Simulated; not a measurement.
Records of electronic-structure calculations.

```cif
data_ca
_symmetry_space_group_name_H-M 'P 1'
_symmetry_Int_Tables_number 1
_cell_length_a 3.8072
_cell_length_b 3.8072
_cell_length_c 49.2034
_cell_angle_alpha 90.000
_cell_angle_beta 90.000
_cell_angle_gamma 120.000
_cell_volume 617.64
loop_
_atom_site_label
_atom_site_type_symbol
_atom_site_fract_x
_atom_site_fract_y
_atom_site_fract_z
_atom_site_occupancy
Ca1 Ca 0.00000 0.00000 0.13947 1
Ca2 Ca 0.33333 0.66667 0.19958 1
Ca3 Ca 0.66667 0.33333 0.26118 1
Ca4 Ca 0.00000 0.00000 0.32277 1
Ca5 Ca 0.33333 0.66667 0.38289 1
_calc_subject 'Ca(111) slab, 5 layers: from the cell to its phonons'
_calc_method 'DFT LDA, scalar-relativistic, plane waves, PAW'
_calc_program 'unnamed code'
_calc_settings_of_one_run 'cutoff 420 eV, 9×9×1 k-mesh, 3×3×1 q-mesh, Methfessel-Paxton occupations, smearing width 0.15 eV'
_calc_cost '4 runs, 17 min in all on 8 threads of Arm Neoverse V2, shared host (the runs of this entry)'
_calc_notes 'Values taken over the cell’s volume include its vacuum. The program’s warnings: symmetry narrowed by fft grid. With no gap, or one that is small against the smearing, the frequencies hang on the k mesh and the smearing, most of all near Kohn anomalies. In a sheet or slab the interpolated bending branch near Γ is rough, since the rotational sum rule isn’t imposed. The starting cell was built on a prototype and not taken from a measurement. These are harmonic frequencies at zero temperature: anharmonic shifts, linewidths and thermal expansion are left out.'
_calc_space_group_after_relaxation_within_0p01_a 'P-3m1'
_calc_area_per_atom '2.51 Å²'
_calc_electronic_character 'no gap on this mesh'
_calc_highest_optical_mode_at_the_zone_centre_no_lo_to_term '162 cm⁻¹'
_calc_lowest_optical_zone_centre_mode '21.5 cm⁻¹'
_calc_lowest_mode_on_the_q_mesh_acoustic_modes_at_gamma_apart '21.5 cm⁻¹'
_calc_highest_frequency_on_the_path_or_at_a_solved_wavevector '178 cm⁻¹'
_calc_zero_point_energy_per_atom '21.0 meV'
_calc_heat_capacity_at_300_k '24.3 J/(mol atoms K)'
_calc_vibrational_entropy_at_300_k '42.2 J/(mol atoms K)'
_calc_imaginary_modes_on_the_3x3x1_q_mesh 'none'
```

[Logs are printed without paths, hosts, clocks, repeated set-up lines and the standing remarks that a program may print on its own settings, such as how far it seeks lower states.]

[Hosts, paths, dates, database ids (printed as entryN), source tags and the programs' standing remarks are cut or masked in the printed files.]
